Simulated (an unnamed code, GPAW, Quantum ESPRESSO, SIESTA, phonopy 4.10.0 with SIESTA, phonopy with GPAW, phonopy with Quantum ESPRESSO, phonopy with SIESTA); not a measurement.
# LaSc3 (Pm-3m): frozen phonons in the unit cell, part 3 of 3

Is this structure of LaSc3 (Pm-3m) stable at the zone centre, and do the programs agree?

Quantum ESPRESSO 7.5; DFT PBEsol, plane waves, GBRV ultrasoft pseudopotentials (first level; the others are named where they enter).

So far, highest optical zone-centre mode (no LO-TO term) (cm⁻¹): step 5 (force constants by phonopy, Quantum ESPRESSO PBEsol (own cell)) 181; step 8 (from forces to phonons, GPAW LDA (own cell)) 180.

The structure was built from a prototype and need not be the compound's stable phase.

## Step 12: Force constants by phonopy, SIESTA PBEsol SZP (own cell)

Level of this step: DFT PBEsol, numerical atomic orbitals (SZP), PseudoDojo norm-conserving pseudopotentials converted to PSML (phonopy 4.10.0 with SIESTA).

Input file phonons.py:

```python
import numpy as np
import phonopy

ph = phonopy.load('phonopy_disp.yaml', produce_fc=False, is_nac=False)
f = np.load('forces.npy')
ph.forces = f - f.mean(axis=1, keepdims=True)
ph.produce_force_constants()
ph.symmetrize_force_constants()
ph.run_qpoints([[0, 0, 0]])
print('THz', np.round(ph.qpoints.frequencies[0], 3))
ph.set_irreps([0, 0, 0], degeneracy_tolerance=0.05)
ph.show_irreps()
```

Started as:

```
$ python phonons.py
```

Output:

```text
THz [-0.     0.     0.     3.794  3.794  3.794  4.839  4.839  4.839  5.575
  5.575  5.575]

-------------------------------
  Irreducible representations
-------------------------------
q-point: [0. 0. 0.]
Point group: m-3m
Point group at q-point: m-3m

Original rotation matrices:

     1         2         3         4         5         6
 --------  --------  --------  --------  --------  --------
  1  0  0  -1  0  0   0 -1  0   0  1  0  -1  0  0   1  0  0
  0  1  0   0 -1  0   1  0  0  -1  0  0   0 -1  0   0  1  0
  0  0  1   0  0 -1   0  0  1   0  0 -1   0  0  1   0  0 -1

     7         8         9        10        11        12
 --------  --------  --------  --------  --------  --------
[...]
13        14        15        16        17        18
 --------  --------  --------  --------  --------  --------
[...]
37        38        39        40        41        42
[...]
43        44        45        46        47        48
[...]
Transformation matrix:

 1.000  0.000  0.000
 0.000  1.000  0.000
 0.000  0.000  1.000
[...]
C4^2       sgh       C2        sgd       C3        S6
[...]
C2        sgd       C3        S6        C4        S4
[...]
C3        S6        C2        sgd       C3        S6
[...]
C4        S4        C3        S6        C4        S4
[...]
C3        S6        C2        sgd       C3        S6
 --------  --------  --------  --------  --------  --------
[...]
C2        sgd       C3        S6        C4        S4
 --------  --------  --------  --------  --------  --------
[...]
0  0 -1   0  0  1   0  0 -1   0  0  1   0  0 -1   0  0  1
  0 -1  0   0  1  0  -1  0  0   1  0  0   0  1  0   0 -1  0

Character table:

  1 (  -0.000): T1u
    ( 3,   0.0) ( 3, 180.0) ( 1,   0.0) ( 1, 180.0) ( 1, 180.0) ( 1,   0.0)
    ( 1,   0.0) ( 1, 180.0) ( 1, 180.0) ( 1,   0.0) ( 1, 180.0) ( 1,   0.0)
    ( 1, 180.0) ( 1,   0.0) ( 1, 180.0) ( 1,   0.0) ( 0,   0.0) ( 0,   0.0)
[...]
4 (   3.794): T1u
[...]
7 (   4.839): T1u
[...]
10 (   5.575): T2u
[...]
( 0,   0.0) ( 0,   0.0) ( 1,   0.0) ( 1, 180.0) ( 0,   0.0) ( 0,   0.0)
    ( 1,   0.0) ( 1, 180.0) ( 0,   0.0) ( 0,   0.0) ( 1, 180.0) ( 1,   0.0)
```

Worked out from the results:

- highest optical zone-centre mode (no LO-TO term): 186.0 cm⁻¹
- lowest optical zone-centre mode: 126.6 cm⁻¹

No LO-TO term; unit eigenvectors of the mass-weighted matrix. Modes at Γ, with each element's share of the kinetic energy:

| mode | frequency (cm⁻¹) | symmetry | La % | Sc % |
| --- | --- | --- | --- | --- |
| 1 | 0.0 | T1u | 51 | 49 |
| 2 | 0.0 | T1u | 51 | 49 |
| 3 | 0.0 | T1u | 51 | 49 |
| 4 | 126.6 | T1u | 47 | 53 |
| 5 | 126.6 | T1u | 46 | 54 |
| 6 | 126.6 | T1u | 47 | 53 |
| 7 | 161.4 | T1u | 3 | 97 |
| 8 | 161.4 | T1u | 3 | 97 |
| 9 | 161.4 | T1u | 3 | 97 |
| 10 | 186.0 | T2u | 0 | 100 |
| 11 | 186.0 | T2u | 0 | 100 |
| 12 | 186.0 | T2u | 0 | 100 |

Displacements in mode 5 (126.6 cm⁻¹), the largest set to 1:
```
La1  0.04  0.65 -0.40
Sc2 -0.06 -0.51  0.31
Sc3 -0.03 -1.00  0.31
Sc4 -0.03 -0.51  0.61
```

Displacements in mode 12 (186.0 cm⁻¹), the largest set to 1:
```
La1  0.00  0.00  0.00
Sc2  0.00 -0.08  1.00
Sc3  0.43  0.00 -1.00
Sc4 -0.43  0.08  0.00
```

The highest optical mode goes from 181 cm⁻¹ in the first level to 186 cm⁻¹, in a cell 3.2 % larger.

## Step 13: The two compared: Quantum ESPRESSO PBEsol GBRV ultrasoft 40 (own cell) and SIESTA PBEsol SZP (own cell)

Numbers from this step:

```
root-mean-square difference : 8.58 cm⁻¹
largest difference          : 13.98 cm⁻¹
```

Optical modes, paired by symmetry label. Frequencies side by side, by row:

| q (reciprocal lattice) | mode | Quantum ESPRESSO PBEsol GBRV ultrasoft 40 (own cell) (cm⁻¹) | SIESTA PBEsol SZP (own cell) (cm⁻¹) |
| --- | --- | --- | --- |
| 0 0 0 | 4 | 112.6 | 126.6 |
| 0 0 0 | 5 | 112.6 | 126.6 |
| 0 0 0 | 6 | 112.6 | 126.6 |
| 0 0 0 | 7 | 160.9 | 161.4 |
| 0 0 0 | 8 | 160.9 | 161.4 |
| 0 0 0 | 9 | 160.9 | 161.4 |
| 0 0 0 | 10 | 180.9 | 186 |
| 0 0 0 | 11 | 180.9 | 186 |
| 0 0 0 | 12 | 180.9 | 186 |

The largest difference on the solved modes is 14.0 cm⁻¹, 7.7 % of the first level's highest frequency, on a mode that goes from 113 to 127 cm⁻¹.

## Step 14: All levels side by side

Results are set side by side.

Optical modes at the zone centre, no LO-TO term. Levels:

| level | volume (Å³/atom) | highest (cm⁻¹) | median (cm⁻¹) | lowest optical (cm⁻¹) | imaginary modes |
| --- | --- | --- | --- | --- | --- |
| Quantum ESPRESSO PBEsol GBRV ultrasoft 40 (own cell) | 26.33 | 180.9 | 160.9 | 112.6 | 0 |
| GPAW LDA 600 (own cell) | 25.05 | 180.3 | 165.2 | 107.1 | 0 |
| SIESTA PBEsol SZP (own cell) | 27.17 | 186 | 161.4 | 126.6 | 0 |

The highest mode spans 180.3 to 186.0 cm⁻¹ over the rows.

## Step 15: Results

| Item | Value |
| --- | --- |
| space group after relaxation | Pm-3m |
| highest and lowest optical mode, Quantum ESPRESSO PBEsol GBRV ultrasoft 40 (own cell) | 181 and 113 cm⁻¹ |
| highest and lowest optical mode, GPAW LDA 600 (own cell) | 180 and 107 cm⁻¹ |
| highest and lowest optical mode, SIESTA PBEsol SZP (own cell) | 186 and 127 cm⁻¹ |
| highest optical zone-centre mode (no LO-TO term) (first level) | 180.9 cm⁻¹ |

**Reading.** With Quantum ESPRESSO PBEsol the optical modes of LaSc3 at the zone centre run from 113 to 181 cm⁻¹, so it is stable at Γ. Each in its own relaxed cell, GPAW LDA 600 misses Quantum ESPRESSO PBEsol GBRV ultrasoft 40 by 2.2 %, and SIESTA PBEsol SZP, the farthest, misses it by 4.7 % of its highest frequency (root mean square). GPAW LDA 600 (own cell) and SIESTA PBEsol SZP (own cell) stand 6.6 % apart by the same measure. The cell of GPAW LDA 600 differs by 4.9 % in volume, so its closeness in frequency holds a cancellation. No row of the table has an imaginary mode at the zone centre; other wavevectors were not solved. These are harmonic frequencies at zero temperature: anharmonic shifts and linewidths and thermal expansion are left out. Spin-orbit coupling is left out, which can matter for the heavy elements here. In a metal the frequencies hang on the k mesh and the smearing, most of all near Kohn anomalies. The unnamed code's run uses PAW files made for PBE under another functional. The structure is a hypothetical one, built on a prototype. The electrons are smeared by 0.1 eV in the forces, which acts like an electron temperature; in a metal or semimetal, modes can move by several per cent with it and with the k mesh.

Measured cost of this study's runs, whether or not they are used above (PBEsol, LaSc3, 4 atoms), all on 4 threads of Arm Neoverse V2, shared host:

| program | run | k-mesh | cutoff | basis | supercell | wall time |
| --- | --- | --- | --- | --- | --- | --- |
| unnamed code | SCF | 4×4×4 | 420 eV | – | – | 0.69 s |

[Host names and launcher messages were left out of these logs when they were recorded.]

[Logs are printed without paths, hosts, clocks, repeated set-up lines and the standing remarks that a program may print on its own settings, such as how far it seeks lower states.]

[Hosts, paths, dates, database ids (printed as entryN), source tags and the programs' standing remarks are cut or masked in the printed files.]
